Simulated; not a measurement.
**What other settings do to the phonons of SrSe4S (built on the sites of a database entry of SrSO4)**

Aim: a phonon run on SrSe4S (built on the sites of a database entry of SrSO4) at the usual settings, then tests of other inputs against it.

Main program and level: unnamed code; DFT PBE, scalar-relativistic, plane waves, norm-conserving pseudopotentials.

Most raw output is cut from this account.

The structure was built from a prototype and need not be the compound's stable phase.

### Step 1. Set-up

It takes space group F-43m (No. 216, cubic). Conventional cell: a = 9.519 Å, b = 9.519 Å, c = 9.519 Å, α = 90.00°, β = 90.00°, γ = 90.00°. Nearest to Sr lie 12 Se at 3.92 Å. Nearest to S lie 4 Se at 2.26 Å. Nearest to Se lie 1 S at 2.26 Å and 3 Sr at 3.92 Å. Farther neighbours and most contacts between anions are not listed.

Coordinates:

```cif
data_structure
_symmetry_space_group_name_H-M 'F-43m'
_symmetry_Int_Tables_number 216
_cell_length_a 9.5192
_cell_length_b 9.5192
_cell_length_c 9.5192
_cell_angle_alpha 90.000
_cell_angle_beta 90.000
_cell_angle_gamma 90.000
_cell_volume 862.58
loop_
_atom_site_label
_atom_site_type_symbol
_atom_site_symmetry_multiplicity
_atom_site_Wyckoff_symbol
_atom_site_fract_x
_atom_site_fract_y
_atom_site_fract_z
_atom_site_occupancy
Sr1 Sr 4 b 0.50000 0.00000 0.00000 1
S1 S 4 a 0.00000 0.00000 0.00000 1
Se1 Se 16 e 0.36280 0.13720 0.36280 1
```

### Step 2. Zone-centre response

The cell comes from relaxations at this level that are not shown. The zone centre is the only wavevector solved here; it holds the modes that light can see, as far as symmetry allows. No field response is asked, since the mesh shows no gap.

Contents of input.yaml:

```yaml
crystal:
  lattice:
    - [0.0, 4.7595965469, 4.7595965469]
    - [4.7595965469, 0.0, 4.7595965469]
    - [4.7595965469, 4.7595965469, 0.0]
  atoms:
    - { symbol: Sr, position: [0.5, 0.5, 0.5] }
    - { symbol: S, position: [0.0, 0.0, 0.0] }
    - { symbol: Se, position: [0.8628027836, 0.8628027836, 0.8628027836] }
    - { symbol: Se, position: [0.4115916491, 0.8628027836, 0.8628027836] }
    - { symbol: Se, position: [0.8628027836, 0.4115916491, 0.8628027836] }
    - { symbol: Se, position: [0.8628027836, 0.8628027836, 0.4115916491] }
kpoints:
  mp_grid: { grid: [8, 8, 8] }
hamiltonian:
  xc: pbe
  pseudopotentials: { kind: nc }
scf:
  occupations: { method: methfessel_paxton, width: 0.2 }
output:
  eigenvalues: true
phonons:
  method: dfpt
```

Command:

```
> dft run input.yaml --threads 8 --pin off --max-ram 14336MiB --backend cpu --events-out ev --progress --plain --runs-dir out
```

Wall time 4.1 min (8 threads of AMD EPYC 9R45 (Zen 5), shared host); peak memory 14 GiB; 32 min of CPU time.

Numbers from this step:

```yaml
volume_per_atom: 35.94 Å³
gap_on_the_k_mesh: 0 eV
sum_rule_residual_before_enforcement: 5.00e-4 eV/Å²
point_group: -43m
highest_optical_mode_at_the_zone_centre_no_lo_to_term: 299.9 cm⁻¹
lowest_optical_zone_centre_mode: -128.7 cm⁻¹
```

Patterns of degenerate modes are one choice out of their space. The modes at Γ (shares of kinetic energy by element, %) (negative means imaginary):

```csv
mode,frequency (cm⁻¹),symmetry,Sr %,S %,Se %
1,-128.7,T1,0,0,100
2,-128.7,T1,0,0,100
3,-128.7,T1,0,0,100
4,-71.9,T2,63,0,37
5,-71.9,T2,63,0,37
6,-71.9,T2,63,0,37
7,0.0,acoustic,20,7,73
8,0.0,acoustic,20,7,73
9,0.0,acoustic,20,7,73
10,40.8,T2,17,5,78
11,40.8,T2,17,5,78
12,40.8,T2,17,5,78
13,46.5,E,0,0,100
14,46.5,E,0,0,100
15,176.7,A1,0,0,100
16,299.9,T2,0,88,12
17,299.9,T2,0,88,12
18,299.9,T2,0,88,12
```

Displacements in mode 2 (-128.7 cm⁻¹), the largest set to 1:
```
Sr1  0.00  0.00  0.00
S2   0.00  0.00  0.00
Se3  0.44 -0.50  0.06
Se4 -0.44  0.56 -1.00
Se5 -0.50  0.50  1.00
Se6  0.50 -0.56 -0.06
```

Displacements in mode 18 (299.9 cm⁻¹), the largest set to 1:
```
Sr1  0.00  0.00  0.00
S2   0.00  1.00 -0.44
Se3 -0.02 -0.08  0.00
Se4  0.02 -0.08  0.00
Se5  0.06 -0.12  0.09
Se6 -0.06 -0.12  0.09
```

Before it was imposed, the acoustic sum rule was missed by 5.0e-4 eV/Å². Small misses are needed for a sound result but don't prove that mesh and cutoff are converged. The lowest optical mode is imaginary, 128.7i cm⁻¹, so the energy falls along it.

### Step 3. Test: looser force threshold

The change under test: looser force threshold. Small displacements give small forces, which a loose threshold can swamp. Against the base run the input also has finite displacements, to which this key belongs, in place of linear response, in the unit cell and a cap on SCF iterations.

Edit input.yaml of step 2 so:

```diff
@@ -19,2 +19,3 @@
   occupations: { method: methfessel_paxton, width: 0.2 }
+  max_iter: 80
 output:
@@ -22,2 +23,5 @@
 phonons:
-  method: dfpt
+  method: fd
+  supercell: [1, 1, 1]
+  dr2_threshold: 0.0001
+  amplitude: 0.002
```

Wall time 36 s (8 threads); peak memory 4.9 GiB; 4.6 min of CPU time.

The run finished. A setting was moved off its sound value on purpose, so it serves as a test and not as the result.

The fault put into the input: a force threshold too loose for the displacement.

### Step 4. Test: a typed displacement of 0.03 Å

The change under test: a typed displacement of 0.03 Å. A short step drowns in force noise and a long one picks up anharmonic terms. Against the base run the input also has finite displacements, to which this key belongs, in place of linear response, in the unit cell.

Edit input.yaml of step 3 so:

```diff
@@ -19,3 +19,2 @@
   occupations: { method: methfessel_paxton, width: 0.2 }
-  max_iter: 80
 output:
@@ -25,3 +24,2 @@
   supercell: [1, 1, 1]
-  dr2_threshold: 0.0001
-  amplitude: 0.002
+  amplitude: 0.03
```

Wall time 49 s (8 threads); peak memory 4.9 GiB.

The run was cut off at its time limit.

### Step 5. What came out

```yaml
highest_optical_mode_at_the_zone_centre_no_lo_to_term_base: 300 cm⁻¹
lowest_optical_zone_centre_mode_base: -129 cm⁻¹
```

What this shows: With finite displacements and looser force threshold in place of linear response, the modes at Γ move by up to 4.4 cm⁻¹, and the result is not to be trusted. With a typed displacement of 0.03 Å the run was stopped at its time limit after 49 s, which says nothing on the setting. The base run itself has imaginary modes: it ran to its end, but the structure is not a minimum. With no gap, or one that is small against the smearing, the frequencies hang on the k mesh and the smearing, most of all near Kohn anomalies. A semilocal functional can close a gap that the real compound would have, so the metallic treatment may be an artefact of the level. The starting cell was built on a prototype and not taken from a measurement, so the phase need not exist. These are harmonic frequencies at zero temperature: anharmonic shifts, linewidths and thermal expansion are left out.

[Logs are printed without paths, hosts, clocks, repeated set-up lines and the standing remarks that a program may print on its own settings, such as how far it seeks lower states.]

[Hosts, paths, dates, database ids (printed as entryN), source tags and the programs' standing remarks are cut or masked in the printed files.]
